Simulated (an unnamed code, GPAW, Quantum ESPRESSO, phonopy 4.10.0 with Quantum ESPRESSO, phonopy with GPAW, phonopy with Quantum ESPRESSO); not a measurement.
# RbSnH3 (Pm-3m): what a setting does to phonons from forces

Wanted: convergence of finite-displacement phonons of RbSnH3 (Pm-3m).

Program: Quantum ESPRESSO 7.5. Level of theory: DFT PBE, scalar-relativistic, plane waves, JTH PAW pseudopotentials (first level). Results are calculated unless marked as measured.

The structure was built from a prototype and need not be the compound's stable phase.

## Step 1: Set-up

It takes space group Pm-3m (No. 221, cubic). The conventional cell has a = 4.802 Å, b = 4.802 Å, c = 4.802 Å, α = 90.00°, β = 90.00°, γ = 90.00°. Nearest to Rb lie 12 H at 3.40 Å. Nearest to Sn lie 6 H at 2.40 Å. Nearest to H lie 2 Sn at 2.40 Å. Farther neighbours are not listed.

## Step 2: A probe with smearing

A cheap run with smearing and empty bands tells whether the crystal has a gap, which sets the smearing width and the k meshes later on.

This step: DFT PBE, scalar-relativistic, plane waves, PAW; PAW set soft_1 (unnamed code).

Contents of input.yaml:

```yaml
crystal:
  lattice:
    - [4.802, 0.0, 0.0]
    - [0.0, 4.802, 0.0]
    - [0.0, 0.0, 4.802]
  atoms:
    - { symbol: Rb, position: [0.0, 0.0, 0.0] }
    - { symbol: Sn, position: [0.5, 0.5, 0.5] }
    - { symbol: H, position: [0.5, 0.5, 0.0] }
    - { symbol: H, position: [0.5, 0.0, 0.5] }
    - { symbol: H, position: [0.0, 0.5, 0.5] }
kpoints:
  mp_grid: { grid: [4, 4, 4] }
hamiltonian:
  xc: pbe
  pseudopotentials: { kind: paw, paw: { folder: soft_1 } }
scf:
  occupations: { method: gaussian, width: 0.1 }
output:
  forces: true
  stress: true
  eigenvalues: true
```

Started as:

```
> dft run input.yaml --threads 2 --pin off --max-ram 5120MiB --backend cpu --events-out ev --progress --plain --runs-dir out
```

Numbers of over 12 decimals in the logs are rounded to 6 here.

What it wrote:

```text
Engine: dft, x86_64-unknown-linux-gnu
Pseudopotentials: kind: paw
Pseudopotential: Rb, paw, valence charge 9, recommended cutoff 420 eV (normal), soft_1/Rb.paw
Pseudopotential: Sn, paw, valence charge 14, recommended cutoff 420 eV (normal), soft_1/Sn.paw
Pseudopotential: H, paw, valence charge 1, recommended cutoff 420 eV (normal), soft_1/H.paw
Functional definition: PBE
  parameter kappa = 0.804
  parameter beta = 0.066725
  exchange = pbe_x(kappa = kappa, mu = beta*pi^2/3)
  correlation = pbe_c(beta = beta)
Crystal: 5 atoms, lattice volume = 110.730 Å³
Basis set: ecut = 420 eV, 2109 PW (Γ), exchange–correlation on 72×72×72 points (8 copies of the dense FFT grid, shifted against one another)
Bands: 18, of which v1, the nominal top of the filled ones, is band 13 counted from 1 (12 counted from 0)
Symmetry: 48 space group operations
Space group: Pm-3m (ITA 221), of the structure as read, at distance tolerance 4.8e-5 Å
[...]
--- Forces (eV/Å), atoms counted from 1 ---
  atom   1  Rb    -0.00000000     0.00000000    -0.00000000
  atom   2  Sn     0.00000000    -0.00000000    -0.00000000
  atom   3  H      0.00000000     0.00000000    -0.00000000
  atom   4  H      0.00000000    -0.00000000     0.00000000
  atom   5  H      0.00000000    -0.00000000     0.00000000
  max |Σ_I F_I| component: 5.32e-29 eV/Å
--- Stress (GPa, compression-positive) ---
       -3.158752       0.000000       0.000000
        0.000000      -3.158752       0.000000
        0.000000       0.000000      -3.158752
  P = ⅓ Tr σ = -3.1588 GPa (-31.588 kbar)
--- Band table (eV; the first three rows and the last of 10) ---
  k-point 0: bands = [... 9 lower, -4.2589, 1.9772, 1.9772, 4.4226, 4.4226, 4.4226, 4.6517, 9.1387, ... 1 higher]
  k-point 1: bands = [... 9 lower, -3.9788, 0.6871, 2.0699, 3.9595, 4.4526, 4.4526, 7.2688, 8.2710, ... 1 higher]
  k-point 2: bands = [... 9 lower, -3.6155, -0.3322, 2.1710, 4.2594, 4.4796, 4.4796, 7.5234, 7.6540, ... 1 higher]
  k-point 9: bands = [... 9 lower, -2.4391, -0.0044, -0.0044, -0.0044, 7.3911, 7.3911, 7.3911, 9.8578, ... 1 higher]
[key lines of the parts left out:]
SCF converged after 8 iterations
Free energy (F): -9338.217088 eV
Fermi energy:    4.344623 eV
```

The job ended after 1.6 s (2 threads of Intel Xeon at 2.70GHz, shared host; peak memory 0.35 GiB).

Worked out from the results:

* pressure: -3.159 GPa
* volume per atom: 22.15 Å³
* gap on the k-mesh: 0 eV

No gap opens on this mesh, so smearing is kept; the start stands at -3.2 GPa.

## Step 3: Relaxing the cell, Quantum ESPRESSO PBE

A level has its own equilibrium cell, which is sought here; levels that aren't relaxed below take the first one's cell. Plane waves with JTH PAW potentials: the basis doesn't move with the atoms and converges with the cutoff.

This step: DFT PBE, scalar-relativistic, plane waves, JTH PAW pseudopotentials (Quantum ESPRESSO 7.5).

Contents of relax.py:

```python
import os
import numpy as np
from ase.io import read, write
from ase.calculators.espresso import Espresso, EspressoProfile
from ase.constraints import FixSymmetry
from ase.optimize import BFGS
from ase.filters import FrechetCellFilter

def calculator(label):
    return Espresso(profile=EspressoProfile(command='mpirun -n 2 pw.x -nk 2', pseudo_dir=os.path.abspath('pseudo')), directory=label,
                    pseudopotentials={'Rb': 'Rb.upf', 'Sn': 'Sn.upf', 'H': 'H.upf'}, kpts=(8, 8, 8),
                    input_data=dict(ecutwfc=54.0, ecutrho=270.0, occupations='smearing', smearing='fd', degauss=0.00735, conv_thr=1e-10,
                                    mixing_beta=0.7, electron_maxstep=200, tprnfor=True, tstress=True))

atoms = read('POSCAR')
atoms.set_constraint(FixSymmetry(atoms, symprec=1e-3))
atoms.calc = calculator('relax')
opt = BFGS(FrechetCellFilter(atoms), trajectory='relax.traj')
if not opt.run(fmax=0.002, steps=80):
    raise RuntimeError('relaxation not converged')
print('cell', atoms.cell.cellpar().round(4), 'volume per atom', round(atoms.get_volume() / len(atoms), 4))
```

Contents of POSCAR:

```
Rb Sn H 
 1.0000000000000000
     4.8019999999999996    0.0000000000000000    0.0000000000000000
     0.0000000000000000    4.8019999999999996    0.0000000000000000
     0.0000000000000000    0.0000000000000000    4.8019999999999996
 Rb  Sn  H  
   1   1   3
Direct
  0.0000000000000000  0.0000000000000000  0.0000000000000000
  0.5000000000000000  0.5000000000000000  0.5000000000000000
  0.5000000000000000  0.5000000000000000  0.0000000000000000
  0.5000000000000000  0.0000000000000000  0.5000000000000000
  0.0000000000000000  0.5000000000000000  0.5000000000000000
```

Started as:

```
> python relax.py
```

What it wrote:

```text
[clock times left out]
Step          Energy          fmax
BFGS:    0    -9325.559863        0.552280
BFGS:    1    -9325.572442        0.544086
BFGS:    2    -9325.819431        0.304417
BFGS:    3    -9325.900389        0.013675
BFGS:    4    -9325.900965        0.001984
cell [ 4.4334  4.4334  4.4334 90.     90.     90.    ] volume per atom 17.4281
```

Step by step:

| step | energy less that of the first step (eV) | volume (Å³) |
| --- | --- | --- |
| 1 | 0.0000 | 110.73 |
| 2 | -0.0126 | 110.21 |
| 3 | -0.2596 | 97.75 |
| 4 | -0.3405 | 86.69 |
| 5 | -0.3411 | 87.14 |

| conventional cell, symmetrised | before | after | change |
| --- | --- | --- | --- |
| a (Å) | 4.802 | 4.433 | -7.7 % |
| b (Å) | 4.802 | 4.433 | -7.7 % |
| c (Å) | 4.802 | 4.433 | -7.7 % |
| volume (Å³/atom) | 22.15 | 17.43 | -21.3 % |

The relaxed structure:

```
CELL_PARAMETERS angstrom
4.43343 0.00000 0.00000
0.00000 4.43343 0.00000
0.00000 0.00000 4.43343
ATOMIC_POSITIONS crystal
Rb 0.00000 0.00000 0.00000
Sn 0.50000 0.50000 0.50000
H 0.50000 0.50000 0.00000
H 0.50000 0.00000 0.50000
H 0.00000 0.50000 0.50000
```

Numbers from this step:

```yaml
volume_per_atom: 17.43 Å³
```

The cutoff is raised for this step, since the stress converges more slowly than the forces and a low one would shrink the cell.

## Step 4: Displaced cells, Quantum ESPRESSO PBE (own cell)

At the zone centre all cells move alike, so single atoms of the unit cell are moved, by 0.02 Å along the few directions that symmetry leaves unlike. A plane-wave run of another program serves as the yardstick of the series.

Contents of forces.py:

```python
import os
import numpy as np
from ase.io import read, write
from ase.calculators.espresso import Espresso, EspressoProfile
from glob import glob

def calculator(label):
    return Espresso(profile=EspressoProfile(command='mpirun -n 2 pw.x -nk 2', pseudo_dir=os.path.abspath('pseudo')), directory=label,
                    pseudopotentials={'Rb': 'Rb.upf', 'Sn': 'Sn.upf', 'H': 'H.upf'}, kpts=(8, 8, 8),
                    input_data=dict(ecutwfc=40.0, ecutrho=200.0, occupations='smearing', smearing='fd', degauss=0.00735, conv_thr=1e-10,
                                    mixing_beta=0.7, electron_maxstep=200, tprnfor=True, tstress=False))

forces = []
for name in sorted(glob('POSCAR-*')):
    atoms = read(name, format='vasp')
    atoms.calc = calculator(name.replace('POSCAR', 'disp'))
    forces.append(atoms.get_forces())
    print(name, 'energy', round(atoms.get_potential_energy(), 6), 'eV  largest force', round(float(abs(forces[-1]).max()), 5), 'eV/A', flush=True)
np.save('forces.npy', np.array(forces))
```

Contents of POSCAR:

```
Rb Sn H 
 1.0000000000000000
     4.4334327000000027    0.0000000000000000    0.0000000000000000
     0.0000000000000000    4.4334327000000027    0.0000000000000000
     0.0000000000000000    0.0000000000000000    4.4334327000000027
 Rb  Sn  H  
   1   1   3
Direct
  0.0000000000000000  0.0000000000000000  0.0000000000000000
  0.5000000000000000  0.5000000000000000  0.5000000000000000
  0.5000000000000000  0.5000000000000000  0.0000000000000000
  0.5000000000000000  0.0000000000000000  0.5000000000000000
  0.0000000000000000  0.5000000000000000  0.5000000000000000
```

Contents of displace.py:

```python
import phonopy
from phonopy.interface.calculator import read_crystal_structure, write_supercells_with_displacements

cell, info = read_crystal_structure('POSCAR', interface_mode='vasp')
ph = phonopy.Phonopy(cell, supercell_matrix=[1, 1, 1], primitive_matrix='P')
ph.generate_displacements(distance=0.02)
write_supercells_with_displacements('vasp', ph.supercell, ph.supercells_with_displacements)
ph.save('phonopy_disp.yaml')
print(len(ph.supercells_with_displacements), 'displaced supercells of', len(ph.supercell), 'atoms')
```

Started as:

```
> python displace.py
> python forces.py
```

What it wrote:

```text
POSCAR-001 energy -9325.873181 eV  largest force 0.02638 eV/A
POSCAR-002 energy -9325.873249 eV  largest force 0.06795 eV/A
POSCAR-003 energy -9325.873727 eV  largest force 0.06506 eV/A
```

The largest force components lie between 0.026 and 0.068 eV/Å. The forces are taken at 40 Ry, well under the cutoff of the relaxation, so they carry a larger basis error.

## Step 5: Force constants by phonopy, Quantum ESPRESSO PBE (own cell)

Forces over shifts give the constants, symmetry fills in the rest, and the drift of the forces is removed so that the acoustic modes vanish at Γ.

Contents of phonons.py:

```python
import numpy as np
import phonopy

ph = phonopy.load('phonopy_disp.yaml', produce_fc=False, is_nac=False)
f = np.load('forces.npy')
ph.forces = f - f.mean(axis=1, keepdims=True)
ph.produce_force_constants()
ph.symmetrize_force_constants()
ph.run_qpoints([[0, 0, 0]])
print('THz', np.round(ph.qpoints.frequencies[0], 3))
ph.set_irreps([0, 0, 0], degeneracy_tolerance=0.05)
ph.show_irreps()
```

Started as:

```
> python phonons.py
```

What it wrote:

```text
THz [-33.592 -33.592 -33.592  -0.     -0.      0.      2.278   2.278   2.278
  16.306  16.306  16.306  17.229  17.229  17.229]

-------------------------------
  Irreducible representations
-------------------------------
q-point: [0. 0. 0.]
Point group: m-3m
Point group at q-point: m-3m

Original rotation matrices:

     1         2         3         4         5         6
 --------  --------  --------  --------  --------  --------
  1  0  0  -1  0  0   0 -1  0   0  1  0  -1  0  0   1  0  0
  0  1  0   0 -1  0   1  0  0  -1  0  0   0 -1  0   0  1  0
  0  0  1   0  0 -1   0  0  1   0  0 -1   0  0  1   0  0 -1

     7         8         9        10        11        12
 --------  --------  --------  --------  --------  --------
  0  1  0   0 -1  0   1  0  0  -1  0  0   0 -1  0   0  1  0
 -1  0  0   1  0  0   0 -1  0   0  1  0  -1  0  0   1  0  0
  0  0  1   0  0 -1   0  0 -1   0  0  1   0  0 -1   0  0  1

    13        14        15        16        17        18
 --------  --------  --------  --------  --------  --------
 -1  0  0   1  0  0   0  1  0   0 -1  0   0  0  1   0  0 -1
  0  1  0   0 -1  0   1  0  0  -1  0  0   1  0  0  -1  0  0
  0  0 -1   0  0  1   0  0 -1   0  0  1   0  1  0   0 -1  0

    19        20        21        22        23        24
 --------  --------  --------  --------  --------  --------
  0  0  1   0  0 -1   0  0  1   0  0 -1   0  0  1   0  0 -1
  0 -1  0   0  1  0  -1  0  0   1  0  0   0  1  0   0 -1  0
  1  0  0  -1  0  0   0 -1  0   0  1  0  -1  0  0   1  0  0

    25        26        27        28        29        30
 --------  --------  --------  --------  --------  --------
  0  0 -1   0  0  1   0  0 -1   0  0  1   0  0 -1   0  0  1
  1  0  0  -1  0  0   0 -1  0   0  1  0  -1  0  0   1  0  0
  0 -1  0   0  1  0  -1  0  0   1  0  0   0  1  0   0 -1  0

    31        32        33        34        35        36
 --------  --------  --------  --------  --------  --------
  0  0 -1   0  0  1   0  1  0   0 -1  0   1  0  0  -1  0  0
[...]
37        38        39        40        41        42
 --------  --------  --------  --------  --------  --------
[...]
43        44        45        46        47        48
 --------  --------  --------  --------  --------  --------
[...]
Transformation matrix:

 1.000  0.000  0.000
 0.000  1.000  0.000
 0.000  0.000  1.000

Rotation matrices after transformation matrix:

     E         i        C4        S4       C4^2       sgh
 --------  --------  --------  --------  --------  --------
[...]
C4        S4       C4^2       sgh       C2        sgd
 --------  --------  --------  --------  --------  --------
[...]
C4^2       sgh       C2        sgd       C3        S6
 --------  --------  --------  --------  --------  --------
[...]
C2        sgd       C3        S6        C4        S4
 --------  --------  --------  --------  --------  --------
[...]
C3        S6        C2        sgd       C3        S6
 --------  --------  --------  --------  --------  --------
[...]
C4        S4        C3        S6        C4        S4
 --------  --------  --------  --------  --------  --------
[...]
0  1  0   0 -1  0   0  0  1   0  0 -1   0  0  1   0  0 -1
  1  0  0  -1  0  0   1  0  0  -1  0  0   0 -1  0   0  1  0

    C3        S6        C2        sgd       C3        S6
 --------  --------  --------  --------  --------  --------
  0 -1  0   0  1  0  -1  0  0   1  0  0   0 -1  0   0  1  0
  0  0  1   0  0 -1   0  0  1   0  0 -1   0  0 -1   0  0  1
 -1  0  0   1  0  0   0  1  0   0 -1  0   1  0  0  -1  0  0

    C2        sgd       C3        S6        C4        S4
 --------  --------  --------  --------  --------  --------
 -1  0  0   1  0  0   0  1  0   0 -1  0   1  0  0  -1  0  0
  0  0 -1   0  0  1   0  0 -1   0  0  1   0  0 -1   0  0  1
  0 -1  0   0  1  0  -1  0  0   1  0  0   0  1  0   0 -1  0

Character table:

  1 ( -33.592): T1u
    ( 3,   0.0) ( 3, 180.0) ( 1,   0.0) ( 1, 180.0) ( 1, 180.0) ( 1,   0.0)
    ( 1,   0.0) ( 1, 180.0) ( 1, 180.0) ( 1,   0.0) ( 1, 180.0) ( 1,   0.0)
    ( 1, 180.0) ( 1,   0.0) ( 1, 180.0) ( 1,   0.0) ( 0,   0.0) ( 0,   0.0)
    ( 1, 180.0) ( 1,   0.0) ( 0,   0.0) ( 0,   0.0) ( 1,   0.0) ( 1, 180.0)
    ( 0,   0.0) ( 0,   0.0) ( 1, 180.0) ( 1,   0.0) ( 0,   0.0) ( 0,   0.0)
    ( 1,   0.0) ( 1, 180.0) ( 0,   0.0) ( 0,   0.0) ( 1,   0.0) ( 1, 180.0)
    ( 0,   0.0) ( 0,   0.0) ( 1, 180.0) ( 1,   0.0) ( 0,   0.0) ( 0,   0.0)
    ( 1, 180.0) ( 1,   0.0) ( 0,   0.0) ( 0,   0.0) ( 1,   0.0) ( 1, 180.0)

  4 (  -0.000): T1u
    ( 3,   0.0) ( 3, 180.0) ( 1,   0.0) ( 1, 180.0) ( 1, 180.0) ( 1,   0.0)
    ( 1,   0.0) ( 1, 180.0) ( 1, 180.0) ( 1,   0.0) ( 1, 180.0) ( 1,   0.0)
    ( 1, 180.0) ( 1,   0.0) ( 1, 180.0) ( 1,   0.0) ( 0,   0.0) ( 0,   0.0)
    ( 1, 180.0) ( 1,   0.0) ( 0,   0.0) ( 0,   0.0) ( 1,   0.0) ( 1, 180.0)
    ( 0,   0.0) ( 0,   0.0) ( 1, 180.0) ( 1,   0.0) ( 0,   0.0) ( 0,   0.0)
    ( 1,   0.0) ( 1, 180.0) ( 0,   0.0) ( 0,   0.0) ( 1,   0.0) ( 1, 180.0)
    ( 0,   0.0) ( 0,   0.0) ( 1, 180.0) ( 1,   0.0) ( 0,   0.0) ( 0,   0.0)
    ( 1, 180.0) ( 1,   0.0) ( 0,   0.0) ( 0,   0.0) ( 1,   0.0) ( 1, 180.0)

  7 (   2.278): T1u
[...]
10 (  16.306): T2u
[...]
13 (  17.229): T1u
    ( 3,   0.0) ( 3, 180.0) ( 1,   0.0) ( 1, 180.0) ( 1, 180.0) ( 1,   0.0)
    ( 1,   0.0) ( 1, 180.0) ( 1, 180.0) ( 1,   0.0) ( 1, 180.0) ( 1,   0.0)
    ( 1, 180.0) ( 1,   0.0) ( 1, 180.0) ( 1,   0.0) ( 0,   0.0) ( 0,   0.0)
    ( 1, 180.0) ( 1,   0.0) ( 0,   0.0) ( 0,   0.0) ( 1,   0.0) ( 1, 180.0)
    ( 0,   0.0) ( 0,   0.0) ( 1, 180.0) ( 1,   0.0) ( 0,   0.0) ( 0,   0.0)
    ( 1,   0.0) ( 1, 180.0) ( 0,   0.0) ( 0,   0.0) ( 1,   0.0) ( 1, 180.0)
    ( 0,   0.0) ( 0,   0.0) ( 1, 180.0) ( 1,   0.0) ( 0,   0.0) ( 0,   0.0)
    ( 1, 180.0) ( 1,   0.0) ( 0,   0.0) ( 0,   0.0) ( 1,   0.0) ( 1, 180.0)
```

Numbers from this step:

```yaml
highest_optical_zone_centre_mode_no_lo_to_term: 574.7 cm⁻¹
lowest_optical_zone_centre_mode: -1121 cm⁻¹
```

No LO-TO term; unit eigenvectors of the mass-weighted matrix. The modes at Γ (shares of kinetic energy by element, %) (negative means imaginary):

| mode | frequency (cm⁻¹) | symmetry | Rb % | Sn % | H % |
| --- | --- | --- | --- | --- | --- |
| 1 | -1120.5 | T1u | 0 | 0 | 99 |
| 2 | -1120.5 | T1u | 0 | 0 | 99 |
| 3 | -1120.5 | T1u | 0 | 0 | 99 |
| 4 | 0.0 | T1u | 41 | 57 | 1 |
| 5 | 0.0 | T1u | 41 | 57 | 1 |
| 6 | 0.0 | T1u | 41 | 57 | 1 |
| 7 | 76.0 | T1u | 59 | 41 | 1 |
| 8 | 76.0 | T1u | 59 | 41 | 1 |
| 9 | 76.0 | T1u | 59 | 41 | 1 |
| 10 | 543.9 | T2u | 0 | 0 | 100 |
| 11 | 543.9 | T2u | 0 | 0 | 100 |
| 12 | 543.9 | T2u | 0 | 0 | 100 |
| 13 | 574.7 | T1u | 0 | 2 | 98 |
| 14 | 574.7 | T1u | 0 | 2 | 98 |
| 15 | 574.7 | T1u | 0 | 2 | 98 |

Displacements in mode 3 (-1120.5 cm⁻¹), the largest set to 1:
```
Rb1  0.00  0.00  0.00
Sn2  0.00 -0.01  0.00
H3   0.00 -0.06  0.00
H4   0.00  1.00  0.00
H5   0.00 -0.06  0.00
```

Displacements in mode 8 (76.0 cm⁻¹), the largest set to 1:
```
Rb1 -0.38 -0.35  1.00
Sn2  0.27  0.25 -0.71
H3   0.23  0.21 -0.48
H4   0.23  0.17 -0.60
H5   0.18  0.21 -0.60
```

The lowest optical mode at Γ is imaginary, 1121i cm⁻¹.

## Step 6: Displaced cells, k mesh 11×11×11

Forces are sums over the zone, so the k mesh is scanned at a fixed cell. Atomic orbitals (dzp) on a grid make a smaller and less complete basis than plane waves.

This step: DFT PBE, scalar-relativistic, numerical atomic orbitals (dzp), GPAW PAW setups (GPAW 26.7.0).

Contents of forces.py:

```python
import os
import numpy as np
from ase.io import read, write
from gpaw import GPAW, FermiDirac
from glob import glob
from ase.parallel import parprint, world

def calculator(label):
    return GPAW(mode='lcao', basis='dzp', h=0.14, xc='PBE', kpts={'size': (11, 11, 11), 'gamma': True},
                occupations=FermiDirac(0.1), convergence={'density': 1e-7}, maxiter=200, txt=label + '.txt')

forces = []
for name in sorted(glob('POSCAR-*')):
    atoms = read(name, format='vasp')
    atoms.calc = calculator(name.replace('POSCAR', 'disp'))
    forces.append(atoms.get_forces())
    parprint(name, 'energy', round(atoms.get_potential_energy(), 6), 'eV  largest force', round(float(abs(forces[-1]).max()), 5), 'eV/A', flush=True)
if world.rank == 0:
    np.save('forces.npy', np.array(forces))
```

POSCAR is that of step 4.

displace.py is that of step 4.

Started as:

```
> python displace.py
> mpirun -n 2 gpaw python forces.py
```

What it wrote:

```text

```

The run was cut off at its time limit.

The time allotted to this level ran out, so this level gives no phonons.

## Step 7: Displaced cells, k mesh 3×3×3

forces.py: that of step 6 with these lines changed.

```diff
@@ -8,3 +8,3 @@
 def calculator(label):
-    return GPAW(mode='lcao', basis='dzp', h=0.14, xc='PBE', kpts={'size': (11, 11, 11), 'gamma': True},
+    return GPAW(mode='lcao', basis='dzp', h=0.14, xc='PBE', kpts={'size': (3, 3, 3), 'gamma': True},
                 occupations=FermiDirac(0.1), convergence={'density': 1e-7}, maxiter=200, txt=label + '.txt')
```

POSCAR is that of step 6.

displace.py is that of step 6.

What it wrote:

```text
POSCAR-001 energy -13.331169 eV  largest force 0.03188 eV/A
POSCAR-002 energy -13.33166 eV  largest force 0.11461 eV/A
POSCAR-003 energy -13.332238 eV  largest force 0.11998 eV/A
```

The largest force components lie between 0.032 and 0.12 eV/Å. The forces don't sum to zero: up to 0.0081 eV/Å is left over, a ripple of the grid that the frequencies inherit.

(Continued in part 2 of 2.)

[Host names and launcher messages were left out of these logs when they were recorded.]

[Logs are printed without paths, hosts, clocks, repeated set-up lines and the standing remarks that a program may print on its own settings, such as how far it seeks lower states.]

[Hosts, paths, dates, database ids (printed as entryN), source tags and the programs' standing remarks are cut or masked in the printed files.]
